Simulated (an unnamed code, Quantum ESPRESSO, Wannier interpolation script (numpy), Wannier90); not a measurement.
# 1T WS2 monolayer: topological class of the filled bands

Aim: the topological invariants of the filled bands of 1T WS2 monolayer with spin–orbit coupling.

Method: PBE, plane waves, spinors with spin–orbit coupling, in the unnamed code.

**1. Set-up**

The cell holds 3 atoms: 1 W and 2 S. Its edges and angles: a = 3.663 Å, b = 3.663 Å, c = 16.080 Å, α = 90.0°, β = 90.0°, γ = 120.0°. own sheet built from covalent radii, 13 A of vacuum; start for a relaxation. Vacuum lies along c.

 

**2. Coarse relaxation**

The built sheet is only a guess, so atoms and in-plane cell are relaxed first, cheaply: no spin–orbit coupling and a coarse mesh. The height of the cell is held.

The input, input.yaml:

```yaml
crystal:
  lattice:
    - [3.66324, 0.0, 0.0]
    - [-1.83162, 3.172459, 0.0]
    - [0.0, 0.0, 16.08]
  atoms:
    - { symbol: W, position: [0.0, 0.0, 0.5] }
    - { symbol: S, position: [0.33333333, 0.66666667, 0.59580923] }
    - { symbol: S, position: [0.66666667, 0.33333333, 0.40419077] }
kpoints:
  mp_grid: { grid: [5, 5, 1] }
scf:
  occupations: { method: fermi_dirac, width: 0.05 }
  max_iter: 100
hamiltonian:
  xc: pbe
relax:
  adjacent_minimum: "off"
  f_tol: 0.05
  max_steps: 40
  cell: { fix: [c, alpha, beta] }
```

On the command line:

```sh
dft run input.yaml --threads 4 --pin off --max-ram 10240MiB --backend cpu --events-out ev --progress --plain --runs-dir out
```

Numbers of over 12 decimals in the logs are rounded to 6 here.

What it wrote:

```text
Engine: dft, x86_64-unknown-linux-gnu
Pseudopotentials: kind: paw
Pseudopotential: W, paw, valence charge 14, recommended cutoff 420 eV (normal), W.paw
Pseudopotential: S, paw, valence charge 6, recommended cutoff 420 eV (normal), S.paw
Functional definition: PBE
  parameter kappa = 0.804
  parameter beta = 0.066725
  exchange = pbe_x(kappa = kappa, mu = beta*pi^2/3)
[...]
F+E_penalty+E_count = -12190.51633389 eV   max|allowed force component| = 2.776e-3 eV/Å   (the final SCF, on the basis selected at the relaxed cell)
  cell:  # Å, volume = 146.3690 Å³
    - [3.242023, 0, 0]
    - [-1.621012, 2.807675, 0]
    - [0, 0, 16.08]
  atoms:
    - { symbol: W, position: [0, 0, 0.500000] }
    - { symbol: S, position: [0.333333, 0.666667, 0.596476] }
    - { symbol: S, position: [0.666667, 0.333333, 0.403524] }
[key lines of the parts left out:]
SCF converged after 7 iterations
Free energy (F): -12190.516334 eV
Fermi energy:    0.942890 eV
P = ⅓ Tr σ = -0.0066 GPa (-0.066 kbar)
```

The job ended after 15 s (4 threads of Intel Xeon at 2.70GHz, shared host; peak memory 0.45 GiB).

Step by step:

```csv
step,energy less that of the first step (eV),largest force component (eV/Å),pressure (GPa),volume (Å³)
1,0.0000,2.1467,-7.47,186.87
2,-0.8336,0.6686,-1.55,174.22
3,-1.1964,0.3438,-0.55,157.34
4,-1.2822,0.0361,0.13,145.07
5,-1.2834,0.0078,-0.04,146.76
6,-1.2836,0.0033,0.00,146.37
7*,-1.2822,0.0028,-0.01,146.37
```

Relaxation steps marked * repeat the geometry before them on a plane-wave basis chosen anew for their cell, so energy and pressure can jump there.

Forces are held to the 12 operations that the run works with; a distortion that breaks them can't arise in this run.

```csv
cell as run,before,after,change
a (Å),3.663,3.242,-11.5 %
b (Å),3.663,3.242,-11.5 %
```

The atoms that moved most (Å, along periodic axes as changes of fractional coordinates times the final cell, across vacuum about the mean position):

```csv
atom,dx,dy,dz,length
S2,0.000,0.000,0.011,0.011
S3,0.000,0.000,-0.011,0.011
```

The relaxed structure:

```cif
data_structure
_symmetry_space_group_name_H-M 'P 1'
_symmetry_Int_Tables_number 1
_cell_length_a 3.2420
_cell_length_b 3.2420
_cell_length_c 16.0800
_cell_angle_alpha 90.000
_cell_angle_beta 90.000
_cell_angle_gamma 120.000
_cell_volume 146.37
loop_
_atom_site_label
_atom_site_type_symbol
_atom_site_fract_x
_atom_site_fract_y
_atom_site_fract_z
_atom_site_occupancy
W1 W 0.00000 0.00000 0.50000 1
S2 S 0.33333 0.66667 0.59648 1
S3 S 0.66667 0.33333 0.40352 1
```

**3. Relaxation**

A finer mesh and a tighter force limit carry the relaxation on; a new start also renews the basis for the changed cell.

The input, input.yaml:

```yaml
crystal:
  lattice:
    - [3.2420234256, 0.0, 0.0]
    - [-1.6210117128, 2.8076746462, 0.0]
    - [0.0, 0.0, 16.08]
  atoms:
    - { symbol: W, position: [0.0, 0.0, 0.5] }
    - { symbol: S, position: [0.3333333333, 0.6666666667, 0.5964760051] }
    - { symbol: S, position: [0.6666666667, 0.3333333333, 0.4035239949] }
kpoints:
  mp_grid: { grid: [8, 8, 1] }
scf:
  occupations: { method: fermi_dirac, width: 0.05 }
  max_iter: 100
hamiltonian:
  xc: pbe
relax:
  adjacent_minimum: "off"
  f_tol: 0.01
  max_steps: 60
  cell: { fix: [c, alpha, beta] }
```

What it wrote:

```text
[...]
Crystal: 3 atoms, lattice volume = 146.369 Å³
Basis set: ecut = 420 eV, 2921 PW (Γ), exchange–correlation on 48×48×216 points (8 copies of the dense FFT grid, shifted against one another)
Bands: 17, of which v1, the nominal top of the filled ones, is band 13 counted from 1 (12 counted from 0)
Symmetry: 12 space group operations
[...]
k-points: 10 of 64
[...]
0.000000      -0.000000       0.008738
  P = ⅓ Tr σ = 0.0065 GPa (0.065 kbar)
--- Relaxed structure (3 steps of the walk, 3 accepted, 1 SCFs on fresh bases) ---
[...]
cell:  # Å, volume = 143.6979 Å³
    - [3.212305, 0.0, 0]
    - [-1.606153, 2.781938, 0]
    - [0, 0, 16.08]
  atoms:
    - { symbol: W, position: [0, 0, 0.5] }
    - { symbol: S, position: [0.333333, 0.666667, 0.597977] }
    - { symbol: S, position: [0.666667, 0.333333, 0.402023] }
[key lines of the parts left out:]
SCF converged after 5 iterations
Free energy (F): -12190.531012 eV
Fermi energy:    1.412396 eV
```

Elapsed: 3.6 s, on 4 threads; peak memory 0.43 GiB.

Relaxation path:

```csv
step,energy less that of the first step (eV),largest force component (eV/Å),pressure (GPa),volume (Å³)
1,0.0000,0.1187,-0.06,146.37
2,-0.0055,0.0391,-0.07,143.48
3,-0.0056,0.0023,0.01,143.70
4*,-0.0054,0.0025,0.01,143.70
```

Relaxation steps marked * repeat the geometry before them on a plane-wave basis chosen anew for their cell, so energy and pressure can jump there.

The run keeps the 12 symmetry operations that it works with, so distortions that break them were not tested.

```csv
cell as run,before,after,change
a (Å),3.242,3.212,-0.9 %
b (Å),3.242,3.212,-0.9 %
```

The atoms that moved most (Å, along periodic axes as changes of fractional coordinates times the final cell, across vacuum about the mean position):

```csv
atom,dx,dy,dz,length
S2,0.000,0.000,0.024,0.024
S3,0.000,0.000,-0.024,0.024
```

Final coordinates:

```
W S
1.0
     3.21231    0.00000    0.00000
    -1.60615    2.78194    0.00000
     0.00000    0.00000   16.08000
W S
1 2
Direct
  0.00000 0.00000 0.50000
  0.33333 0.66667 0.59798
  0.66667 0.33333 0.40202
```

**4. Self-consistent run, the unnamed code**

Spin–orbit coupling can change the order of the bands, so the run uses two-component states.

The input, input.yaml:

```yaml
crystal:
  lattice:
    - [3.2123053783, 0.0, 0.0]
    - [-1.6061526891, 2.7819380623, 0.0]
    - [0.0, 0.0, 16.08]
  atoms:
    - { symbol: W, position: [0.0, 0.0, 0.5] }
    - { symbol: S, position: [0.3333333333, 0.6666666667, 0.5979773239] }
    - { symbol: S, position: [0.6666666667, 0.3333333333, 0.4020226761] }
kpoints:
  mp_grid: { grid: [8, 8, 1] }
  band_path:
    path:
      - [0.0, 0.0, 0.0]
      - [0.5, 0.0, 0.0]
      - [0.3333333333, 0.3333333333, 0.0]
      - [0.0, 0.0, 0.0]
    npoints: 15
scf:
  occupations: { method: fermi_dirac, width: 0.05 }
  n_extra_bands: 12
  max_iter: 120
hamiltonian:
  xc: pbe
magnetization:
  noncollinear: true
  spin_orbit: true
output:
  write_bands: true
  eigenvalues: true
checkpoint:
  write: ck
```

What it wrote:

```text
[...]
non-collinear run that drives no moment, with spin-orbit: no starting moment large enough to seed its density (crystal.atoms[].spin), no starting occupations that ask for one, no magnetisation constraint and no magnetic field, so the semilocal B_xc is pinned to zero
Crystal: 3 atoms, lattice volume = 143.698 Å³
Basis set: ecut = 420 eV, 2849 PW (Γ)
[...]
k-point 0: bands = [... 22 lower, 0.5881, 0.5881, 0.7270, 0.7270, 0.7991, 0.7991, 0.8584, 0.8584, ... 8 higher]
  k-point 1: bands = [... 22 lower, -0.3412, -0.3412, 0.4222, 0.4222, 1.5055, 1.5055, 1.7459, 1.7459, ... 8 higher]
  k-point 2: bands = [... 22 lower, -0.8213, -0.8213, -0.1406, -0.1406, 2.0242, 2.0242, 2.3534, 2.3534, ... 8 higher]
  k-point 9: bands = [... 22 lower, -2.2760, -2.2760, 1.2991, 1.2991, 2.3506, 2.3506, 2.7522, 2.7522, ... 8 higher]
[key lines of the parts left out:]
SCF converged after 7 iterations
Magnetization: |M| = 0.0000 μB,  M = (+0.0000, +0.0000, +0.0000) μB
Free energy (F): -12215.157416 eV
Fermi energy:    1.381682 eV
```

Run time: 13 s. Hardware: 4 threads; peak memory 0.74 GiB; 49 s of CPU time.

Read from the output:

- Fermi energy: 1.382 eV

The run, held to time reversal, converged; its Fermi energy lies at 1.38 eV on this program's zero.

**5. Topological invariants**

The run restarts from the converged density, follows the filled states over planes of the zone, and reads parities where the symmetry of the state allows it.

input.yaml, the sections that differ from step 4:

```yaml
kpoints:
  mp_grid: { grid: [8, 8, 1] }
checkpoint:
  read: ck
output:
  topological_invariants: true
# crystal, scf, hamiltonian, magnetization: as in step 4
```

What it wrote:

```text
[...]
Crystal: 3 atoms, lattice volume = 143.698 Å³
Basis set: ecut = 420 eV, 2849 PW (Γ)
Bands: 38, of which v1, the nominal top of the filled ones, is band 26 counted from 1 (25 counted from 0)
Symmetry: 12 space group operations + 12 with time reversal
[...]
k-points: 10 of 64
[...]
--- Topological invariants of the lowest 26 bands, as many as the electrons (of this functional, at the state reached) ---
  two sampled axes: the sheet's index is ν = 1
  bands 26 and 27 are separated throughout the plane, as estimated from the states at the SCF's k-points
  smallest direct gap kept (no minimum is searched for): 0.0381 eV, known to 3.2e-4 eV, at k = (0.0078, 0.9922, 0.0000) in reciprocal vectors
  plane       ν
  k3 = 0      1
[key lines of the parts left out:]
Converged-ψ floor refinement (derivative, response, wavefunction or occupation consumer): ⟨swp⟩=7.3  Hψ=1784  notcnv=0
SCF converged after 3 iterations
Magnetization: |M| = 0.0000 μB,  M = (+0.0000, +0.0000, +0.0000) μB
Free energy (F): -12215.157416 eV
Fermi energy:    1.381579 eV
```

It took 19 s on 4 threads; peak memory 0.87 GiB; 66 s of CPU time.

Planes of the zone:

```csv
normal,place,result
b3,centre,ν = 1
```

Odd-parity filled bands at the time-reversal-invariant points:

```csv
k,odd bands
"(0.0, 0.0, 0.0)",12
"(0.0, 0.5, 0.0)",14
"(0.5, 0.0, 0.0)",14
"(0.5, 0.5, 0.0)",14
```

The Z₂ index is 1: the filled bands are those of a quantum spin Hall system, with protected edge states across the direct gap. But these bands overlap the next ones in energy by 0.54 eV, so the system conducts: the index belongs to the lowest 26 bands, and no quantised response follows.

**6. Outcome**

```json
{"direct gap above the lowest 26 bands": "open", "Z₂ index of the sheet": "1"}
```

What this shows: The Z₂ index is 1: the filled bands are those of a quantum spin Hall system, with protected edge states across the direct gap. But these bands overlap the next ones in energy by 0.54 eV, so the system conducts: the index belongs to the lowest 26 bands, and no quantised response follows. Semilocal functionals can invert narrow gaps falsely.

[Logs and program files are shortened in this print: banners, set-up blocks, solver, clock and traceback lines can be left out without a mark of their own.]

[Logs are printed without paths, hosts, clocks, repeated set-up lines and the standing remarks that a program may print on its own settings, such as how far it seeks lower states.]

[Hosts, paths, dates, database ids (printed as entryN), source tags and the programs' standing remarks are cut or masked in the printed files.]

[Where a cell is said to come from a database of computed structures, the database is the Materials Project.]

[Lattice constants of own cells that a recipe calls measured were typed without a cited source.]

[This study's Quantum ESPRESSO runs used version 7.5.]
